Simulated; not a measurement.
## The substitutional impurity P_C in SiC (F-43m) at charge −1

How does the lattice of SiC (F-43m) respond to P_C at charge −1, and which states lie at the filling edge? The model is a cell of 54 host atoms with 1 C taken out and 1 P put in.

Method: plane-wave PAW DFT, r2SCAN, HSE06 and PBE0; relaxation and single points of a defect supercell at fixed charge in a uniform background.

### 1. The structure

The cell holds 54 atoms: 27 Si, 26 C and 1 P. Its edges and angles: a = 9.242 Å, b = 9.242 Å, c = 9.242 Å, α = 60.0°, β = 60.0°, γ = 60.0°. It derives from SiC (space group F-43m). Nearest the centre at fractional (0.417, 0.417, 0.417): P28 at 0.00 Å, Si29 at 1.89 Å, Si33 at 1.89 Å, Si45 at 1.89 Å, Si27 at 1.89 Å, C46 at 3.08 Å, C34 at 3.08 Å, C44 at 3.08 Å. The cell carries charge −1.

Structure file:

```xyz
54
Lattice="0.0000 6.5349 6.5349 6.5349 0.0000 6.5349 6.5349 6.5349 0.0000" Properties=species:S:1:pos:R:3 pbc="T T T"
Si    0.0000    0.0000    0.0000
C     1.0891    1.0891    1.0891
Si    2.1783    2.1783    0.0000
C     3.2674    3.2674    1.0891
Si    4.3566    4.3566    0.0000
C     5.4457    5.4457    1.0891
Si    2.1783    0.0000    2.1783
C     3.2674    1.0891    3.2674
Si    4.3566    2.1783    2.1783
C     5.4457    3.2674    3.2674
Si    6.5349    4.3566    2.1783
C     7.6240    5.4457    3.2674
Si    4.3566    0.0000    4.3566
C     5.4457    1.0891    5.4457
Si    6.5349    2.1783    4.3566
C     7.6240    3.2674    5.4457
Si    8.7132    4.3566    4.3566
C     9.8023    5.4457    5.4457
Si    0.0000    2.1783    2.1783
C     1.0891    3.2674    3.2674
Si    2.1783    4.3566    2.1783
C     3.2674    5.4457    3.2674
Si    4.3566    6.5349    2.1783
C     5.4457    7.6240    3.2674
Si    2.1783    2.1783    4.3566
C     3.2674    3.2674    5.4457
Si    4.3566    4.3566    4.3566
P     5.4457    5.4457    5.4457
Si    6.5349    6.5349    4.3566
C     7.6240    7.6240    5.4457
Si    4.3566    2.1783    6.5349
C     5.4457    3.2674    7.6240
Si    6.5349    4.3566    6.5349
C     7.6240    5.4457    7.6240
Si    8.7132    6.5349    6.5349
C     9.8023    7.6240    7.6240
Si    0.0000    4.3566    4.3566
C     1.0891    5.4457    5.4457
Si    2.1783    6.5349    4.3566
C     3.2674    7.6240    5.4457
Si    4.3566    8.7132    4.3566
C     5.4457    9.8023    5.4457
Si    2.1783    4.3566    6.5349
C     3.2674    5.4457    7.6240
Si    4.3566    6.5349    6.5349
C     5.4457    7.6240    7.6240
Si    6.5349    8.7132    6.5349
C     7.6240    9.8023    7.6240
Si    4.3566    4.3566    8.7132
C     5.4457    5.4457    9.8023
Si    6.5349    6.5349    8.7132
C     7.6240    7.6240    9.8023
Si    8.7132    8.7132    8.7132
C     9.8023    9.8023    9.8023
```

The host's dielectric constants go in as inputs: 7.06 for the electrons alone, 10.43 with the ions, computed on the host (DFPT, PBEsol, on the r2SCAN cell), and a cell off the functional's own equilibrium shifts the ionic part.

The cell's shortest repeat is 9.2 Å.

### 2. Relaxation, r2SCAN

Each atom starts 0.05 Å or so off its site in a random direction: a symmetric start keeps its symmetry, and would miss off-centre moves and Jahn–Teller distortions. Forces are taken on a 2×2×2 shifted mesh. The cell holds 1 electron more than the neutral one, with a uniform background that keeps it neutral on the whole.

The input, qm1.relax/input.yaml:

```yaml
crystal:
  lattice:
    - [0.0, 2.17829624, 2.17829624]
    - [2.17829624, 0.0, 2.17829624]
    - [2.17829624, 2.17829624, 0.0]
  atoms:
    - { symbol: Si, position: [0.0, 0.0, 0.0] }
    - { symbol: C, position: [0.25, 0.25, 0.25] }
  supercell: [3, 3, 3]
  defects: [{ substitution: { at: 27, symbol: P } }]
total_charge: -1
basis:
  ecutwfc: 500
  xc_grid: 2
hamiltonian:
  xc: r2scan
  pseudopotentials: { kind: paw, paw: { folder: soft_1 } }
kpoints:
  mp_grid: { grid: [2, 2, 2], shift: [0.5, 0.5, 0.5] }
scf:
  occupations: { method: fixed }
  max_iter: 100
output:
  forces: true
  charged_corrections:
    epsilon: 7.06
    static_epsilon: 10.43
    defect_position: [0.416667, 0.416667, 0.416667]
relax:
  f_tol: 0.02
  max_steps: 60
  random_displacement: { amplitude: 0.05, seed: 6161 }
checkpoint:
  write: "../qm1.relax.run"
  compress: false
  write_wavefunctions: true
  write_every: 100000
```

Command:

```
$ dft run input.yaml --threads 8 --pin off --max-ram 18841MiB --backend cpu --events-out ev --progress --plain --runs-dir out
```

Numbers of over 12 decimals in the logs are rounded to 6 here.

The program printed:

```text
[... repeated set-up lines and file paths are left out, and long positions are rounded to six places ...]
Engine: dft, aarch64-unknown-linux-gnu
Pseudopotentials: kind: paw
Pseudopotential: Si, paw, valence charge 4, recommended cutoff 500 eV (meta_gga), soft_1/Si.paw
Pseudopotential: C, paw, valence charge 4, recommended cutoff 500 eV (meta_gga), soft_1/C.paw
Pseudopotential: P, paw, valence charge 5, recommended cutoff 500 eV (meta_gga), soft_1/P.paw
Functional definition: r2SCAN
  parameter k0 = 0.174
  parameter k1 = 0.065
  parameter a1 = 4.9479
  exchange = r2scan_x(k0 = k0, k1 = k1, a1 = a1)
  correlation = r2scan_c
Crystal: 54 atoms, lattice volume = 558.142 Å³
Basis set: ecut = 500 eV, 14163 PW (Γ), exchange–correlation on 144×144×144 points (8 copies of the dense FFT grid, shifted against one another)
Bands: 163, of which v1, the nominal top of the filled ones, is band 109 counted from 1 (108 counted from 0)
Symmetry: 1 space group operations
k-points: 4 of 8 (time reversal used)
Non-local potential: Si, projectors of the file, l = 0: 2, l = 1: 2, l = 2: 1
Non-local potential: C, projectors of the file, l = 0: 2, l = 1: 2, l = 2: 1
Non-local potential: P, projectors of the file, l = 0: 2, l = 1: 2, l = 2: 1
PAW form: soft (Blöchl's): semilocal exchange-correlation on the pseudo side does not see the compensation charge
PAW frozen core: Si, regenerated for the run's functional (the file was generated under x = pbe(κ = 0.804, μ = 0.219515), c = pbe(β = 0.066725))
PAW frozen core: C, regenerated for the run's functional (the file was generated under x = pbe(κ = 0.804, μ = 0.219515), c = pbe(β = 0.066725))
PAW frozen core: P, regenerated for the run's functional (the file was generated under x = pbe(κ = 0.804, μ = 0.219515), c = pbe(β = 0.066725))
PAW one-centre angular grid: Si, 302 points (default); XC on 160 Gauss nodes
PAW one-centre angular grid: C, 302 points (default); XC on 219 of its mesh's 2255 points in the sphere
PAW one-centre angular grid: P, 302 points (default); XC on 160 Gauss nodes
Initial density: superposition of atomic densities (chi_scale 0.1, normalization cell, long waves kept (reshape's long-wave potential 0.09 eV rms))
Initial wavefunctions: pseudopotential atomic-orbital guess
Functional: x = r2scan, c = r2scan; τ floored in thin density (d = 2e-4 eV/Å³)
SCF iter   1: F=—  HF=-24578.270597 eV  |F-HF|=—  |Δ(HF+E_count)|=         —  Δρ=1.29e-1  dr2=1.12e2  dr2_τ=1.33e1  ethr=3.10e-3  ⟨swp⟩=6.0  Hψ=2381  notcnv=0  defer=203
preconditioner: auto → Resta (q_TF=auto, 2.333 Å⁻¹)  ε∞=3.9  [insulator: Δε(μ)=0.160 eV  Ē_g=13.513 eV  n_scr=112 (ndim 8)  ℏωp=23.2 eV  f_vac=0.000  ε∞_Penn≈3.9]
SCF iter   2: F=—  HF=-24551.181884 eV  |F-HF|=—  |Δ(HF+E_count)|=    2.71e1  Δρ=4.89e-2  dr2=1.23e1  dr2_τ=1.25e0  ethr=3.10e-3  ⟨swp⟩=3.8  Hψ=1451  notcnv=0  defer=203
SCF iter   3: F=—  HF=-24551.676438 eV  |F-HF|=—  |Δ(HF+E_count)|=   4.95e-1  Δρ=1.81e-2  dr2=1.20e0  dr2_τ=4.34e-2  ethr=3.10e-3  ⟨swp⟩=2.2  Hψ=1013  notcnv=0  defer=207
SCF iter   4: F=—  HF=-24551.908065 eV  |F-HF|=—  |Δ(HF+E_count)|=   2.32e-1  Δρ=1.85e-3  dr2=1.73e-2  dr2_τ=1.92e-3  ethr=5.52e-4  ⟨swp⟩=3.8  Hψ=904  notcnv=0  defer=208
SCF iter   5: F=—  HF=-24551.909246 eV  |F-HF|=—  |Δ(HF+E_count)|=   1.18e-3  Δρ=5.10e-4  dr2=1.50e-3  dr2_τ=1.10e-4  ethr=7.95e-6  ⟨swp⟩=5.0  Hψ=1249  notcnv=0  defer=208
SCF iter   6: F=—  HF=-24551.909345 eV  |F-HF|=—  |Δ(HF+E_count)|=   9.83e-5  Δρ=1.27e-4  dr2=1.04e-4  dr2_τ=7.96e-6  ethr=6.90e-7  ⟨swp⟩=2.2  Hψ=950  notcnv=0  defer=208
SCF iter   7: F=-24551.909363 eV  HF=-24551.909363 eV  |F-HF|=4.67e-7  |Δ(HF+E_count)|=   1.86e-5  Δρ=3.29e-5  dr2=5.92e-6  dr2_τ=4.98e-7  ethr=4.59e-9  ⟨swp⟩=3.8  Hψ=2655  notcnv=0
SCF 1 converged in 7 iterations: F = -24551.909363 eV  dr2 = 5.92e-6
  greatest PAW one-centre occupation: 0.834 electrons in one spin orbital (limit 2), on the P atom at site 27 (counted from 0), in its partial waves of l = 0
relax step   1: F+E_penalty+E_count = -24551.90936280 eV  Δ(F+E_penalty+E_count) = +0.000e0 eV  max|allowed force component| = 7.406e0 eV/Å  Δτ_max = 0.0000 Å  (7 SCF iters, dr2 threshold 1.00e-5 eV, accepted)
[... the SCF cycles and remarks between the steps are left out from here to the last step ...]
relax step   2: F+E_penalty+E_count = -24557.89516769 eV  Δ(F+E_penalty+E_count) = -5.986e0 eV  max|allowed force component| = 2.133e0 eV/Å  Δτ_max = 0.1988 Å  (6 SCF iters, dr2 threshold 1.00e-4 eV, accepted)
relax step   3: F+E_penalty+E_count = -24558.79782545 eV  Δ(F+E_penalty+E_count) = -9.027e-1 eV  max|allowed force component| = 3.327e-1 eV/Å  Δτ_max = 0.1066 Å  (5 SCF iters, dr2 threshold 1.00e-4 eV, accepted)
relax step   4: F+E_penalty+E_count = -24558.81639280 eV  Δ(F+E_penalty+E_count) = -1.857e-2 eV  max|allowed force component| = 7.815e-2 eV/Å  Δτ_max = 0.0157 Å  (4 SCF iters, dr2 threshold 6.92e-6 eV, accepted)
SCF iter   1: F=—  HF=-24558.817473 eV  |F-HF|=—  |Δ(HF+E_count)|=         —  Δρ=2.02e-4  dr2=2.05e-4  dr2_τ=1.42e-4  ethr=1.61e-6  ⟨swp⟩=5.0  Hψ=1308  notcnv=0  defer=208
SCF iter   2: F=—  HF=-24558.817496 eV  |F-HF|=—  |Δ(HF+E_count)|=   2.27e-5  Δρ=1.12e-4  dr2=5.52e-5  dr2_τ=5.62e-7  ethr=9.41e-8  ⟨swp⟩=2.0  Hψ=936  notcnv=0  defer=208
SCF iter   3: F=—  HF=-24558.817267 eV  |F-HF|=—  |Δ(HF+E_count)|=   2.29e-4  Δρ=1.95e-5  dr2=1.89e-6  dr2_τ=1.26e-7  ethr=2.53e-8  ⟨swp⟩=2.0  Hψ=827  notcnv=0  defer=208
SCF iter   4: F=—  HF=-24558.817268 eV  |F-HF|=—  |Δ(HF+E_count)|=   6.42e-7  Δρ=5.03e-6  dr2=1.24e-7  dr2_τ=5.01e-9  ethr=8.65e-10  ⟨swp⟩=2.0  Hψ=873  notcnv=0  defer=208
SCF iter   5: F=-24558.817268 eV  HF=-24558.817268 eV  |F-HF|=3.26e-9  |Δ(HF+E_count)|=   8.72e-8  Δρ=1.31e-6  dr2=1.44e-8  dr2_τ=7.87e-10  ethr=4.59e-11  ⟨swp⟩=5.0  Hψ=1902  notcnv=0
SCF 5 converged in 5 iterations: F = -24558.817268 eV  dr2 = 1.44e-8
relax step   5: F+E_penalty+E_count = -24558.81726782 eV  Δ(F+E_penalty+E_count) = -8.750e-4 eV  max|allowed force component| = 1.969e-2 eV/Å  Δτ_max = 0.0046 Å  (5 SCF iters, accepted)
NSCF: frozen V_eff on 4 k-points
the band table was solved once a step of the walk had ended and its energy, with any forces and stress, was formed, with the checks that follow a solve (3831 applications of the Hamiltonian). They found nothing against the state; [...]
iter 1 solved again at ethr=6.65e-12 eV; its pass at ethr=3.10e-3 eV (dr2=1.45e-8 eV) is discarded
SCF iter   1: F=—  HF=-24558.817268 eV  |F-HF|=—  |Δ(HF+E_count)|=         —  Δρ=1.32e-6  dr2=1.45e-8  dr2_τ=7.88e-10  ethr=6.65e-12  ⟨swp⟩=1.0  Hψ=1820  notcnv=0
SCF iter   2: F=-24558.817268 eV  HF=-24558.817268 eV  |F-HF|=1.45e-9  |Δ(HF+E_count)|=  5.02e-10  Δρ=7.08e-7  dr2=3.12e-9  dr2_τ=7.47e-11  ethr=6.63e-12  ⟨swp⟩=3.2  Hψ=1455  notcnv=0
SCF 6 converged in 2 iterations: F = -24558.817268 eV  dr2 = 3.12e-9
NSCF: frozen V_eff on 4 k-points
the band table was solved once a step of the walk had ended and its energy, with any forces and stress, was formed, with the checks that follow a solve (2481 applications of the Hamiltonian). They found nothing against the state; [...]
SCF converged after 2 iterations
Free energy (F): -24558.817268 eV
Harris-Foulkes:  -24558.817268 eV  (|F-HF|=1.45e-9)
Internal energy: -24558.817268 eV  (E = F + TS)
E sigma→0 (E₀):  -24558.817268 eV
Fermi energy:    12.062012 eV
--- Per-component energies (eV) ---
  E_band       = 732.273458
  E_kinetic    = 3634.619240
  E_local      = -2503.356741  (includes V_loc(G=0)·N_el)
  E_nonlocal   = 1205.578680
  E_hartree    = 856.242085
  E_xc         = -2780.072046
  E_vxc        = -3210.742882  (∫ρ·V_xc dr)
  E_paw        = -17204.991616  (= ΣΔE_a)
  E_vpaw       = -255.615425  (= ΣTr[D̂ρ^β])
  E_aug_tail   = 0.000389  (compensation charges beyond the density's cutoff)
  E_vtau       = 149.306099  (kinetic-family band-sum trace: ∫τ·v_τ [+ j·A + Jᵃ·Aᵃ] dr)
  E_ewald      = -7764.038603
  E_core_change = -2.798657  (= ΣΔE_core)
  E_smearing   = -0.000000  (= −TS)
  E_closure    = -0.000000  (closes the sum)
  E_deformation_potential = -18.294961  (in the stress; not in F)
  Σ components = -24558.817268   (vs F -24558.817268, Δ=0.00e0)
--- Forces (eV/Å), atoms counted from 1 ---
  atom   1  Si     0.00029793     0.00186737     0.00064923
  atom   2  C      0.00003944     0.00426453    -0.00302817
  [... 24 atoms left out ...]
  atom  27  Si    -0.01240126    -0.01381173    -0.01609567
  atom  28  P      0.00182062     0.01971512     0.00289013
  atom  29  Si    -0.01634742    -0.00280582     0.01121798
  atom  30  C      0.00026609    -0.01009401    -0.00642236
  [... 1 atom left out ...]
  atom  32  C     -0.00210900     0.00368299    -0.00319817
  atom  33  Si     0.01426752    -0.00810878     0.01101479
  atom  34  C     -0.00697467     0.00062870    -0.00533398
  [... 5 atoms left out ...]
  atom  40  C      0.00548527    -0.00809585     0.00248470
  [... 4 atoms left out ...]
  atom  45  Si     0.01365257    -0.00047158    -0.01285688
  atom  46  C     -0.00356829    -0.00875414    -0.00249852
  [... 8 atoms left out ...]
  max |Σ_I F_I| component: 3.69e-3 eV/Å
--- Charged-cell corrections in eV (Makov–Payne, q = -1.000 e, ε = 10.430) ---
  F (periodic)     = -24558.817268  (uncorrected; the corrections below are reported, never added to it)
  E_corr1          = +0.242156  (monopole, q²α_M/2εL)
  F Makov-Payne    = -24558.575112  (F + E_corr1; no measured alignment; for a localised charge, not one spread in a band: unchecked)
  no potential alignment in this run, which stands beside a crystal: run the host's input off dft write-host-input, and read the two finished runs by dft place-levels (neither reads a slab, a wire or a sheet, whose cell leaves a vacuum)
--- Band table (eV) ---
  k-point 0: bands = ["-6.6299", "-5.5326", "-4.8743", "-4.8738", [... 155 left out ...] "17.9582", "18.4029", "18.4103", "18.4106"]
  k-point 1: bands = ["-6.2601", "-5.8882", "-5.5219", "-5.1984", [... 155 left out ...] "18.1588", "18.1658", "18.2855", "18.3296"]
  [... further k-points left out ...]
--- Relaxed structure (5 steps of the walk, 5 accepted, 0 SCFs on fresh bases) ---
  F+E_penalty+E_count = -24558.81726782 eV   max|allowed force component| = 1.969e-2 eV/Å
  atoms:
    - { symbol: Si, position: [0.000345, -0.000550, -0.000742] }
    - { symbol: C, position: [0.083831, 0.082922, 0.082726] }
    [... 24 atoms left out ...]
    - { symbol: Si, position: [0.322261, 0.321349, 0.321157] }
    - { symbol: P, position: [0.416877, 0.415837, 0.415811] }
    - { symbol: Si, position: [0.322894, 0.322087, 0.698903] }
    - { symbol: C, position: [0.417771, 0.416820, 0.752872] }
    [... 1 atom left out ...]
    - { symbol: C, position: [0.417769, 0.752920, 0.078769] }
    - { symbol: Si, position: [0.323064, 0.698727, 0.321946] }
    - { symbol: C, position: [0.417688, 0.753094, 0.416609] }
    [... 5 atoms left out ...]
    - { symbol: C, position: [0.753820, 0.078903, 0.416737] }
    [... 4 atoms left out ...]
    - { symbol: Si, position: [0.699966, 0.322072, 0.321812] }
    - { symbol: C, position: [0.753966, 0.416816, 0.416663] }
    [... 8 atoms left out ...]
```

Run time: 69 s. Hardware: 8 threads of Arm Neoverse V1, shared host; peak memory 2.9 GiB; 8.9 min of CPU time.

Relaxation path:

```tsv
step	energy less that of the first step (eV)	largest force component (eV/Å)
1	0.0000	7.4057
2	-5.9858	2.1331
3	-6.8885	0.3327
4	-6.9070	0.0782
5	-6.9079	0.0197
```

The atoms that moved most (Å, from the sites as typed, ahead of the random displacement, the mean shift of all atoms taken out):

```tsv
atom	dx	dy	dz	length
Si27	-0.152	-0.152	-0.152	0.263
Si29	0.143	0.142	-0.143	0.247
Si45	-0.143	0.142	0.143	0.247
Si33	0.141	-0.142	0.141	0.245
C10	0.012	-0.026	-0.026	0.038
C26	-0.025	-0.026	0.012	0.038
C22	-0.025	0.012	-0.025	0.038
C30	0.026	0.026	0.007	0.037
```

The largest force component ends at 0.0197 eV/Å, within the tolerance of 0.02 eV/Å. The energy fell by 6.91 eV, counted from the randomly displaced start.

Neighbours of P28 at the end:

```tsv
atom	distance (Å)
Si33	2.135
Si45	2.136
Si29	2.136
Si27	2.141
C22	3.109
C26	3.110
C10	3.110
C24	3.114
C40	3.114
C12	3.114
C44	3.114
C16	3.115
C32	3.115
C30	3.124
C46	3.124
C34	3.124
```

(Part 1 of 2 ends here.)

[Logs are printed without paths, hosts, clocks, repeated set-up lines and the standing remarks that a program may print on its own settings, such as how far it seeks lower states.]

[Hosts, paths, dates, database ids (printed as entryN), source tags and the programs' standing remarks are cut or masked in the printed files.]

[A defect's name tells the site on which it was built; relaxed atoms can leave that site.]

[For some hosts the program warned that the k-mesh of the response run may be too coarse for force constants and the static dielectric constant; such warnings are not shown here.]
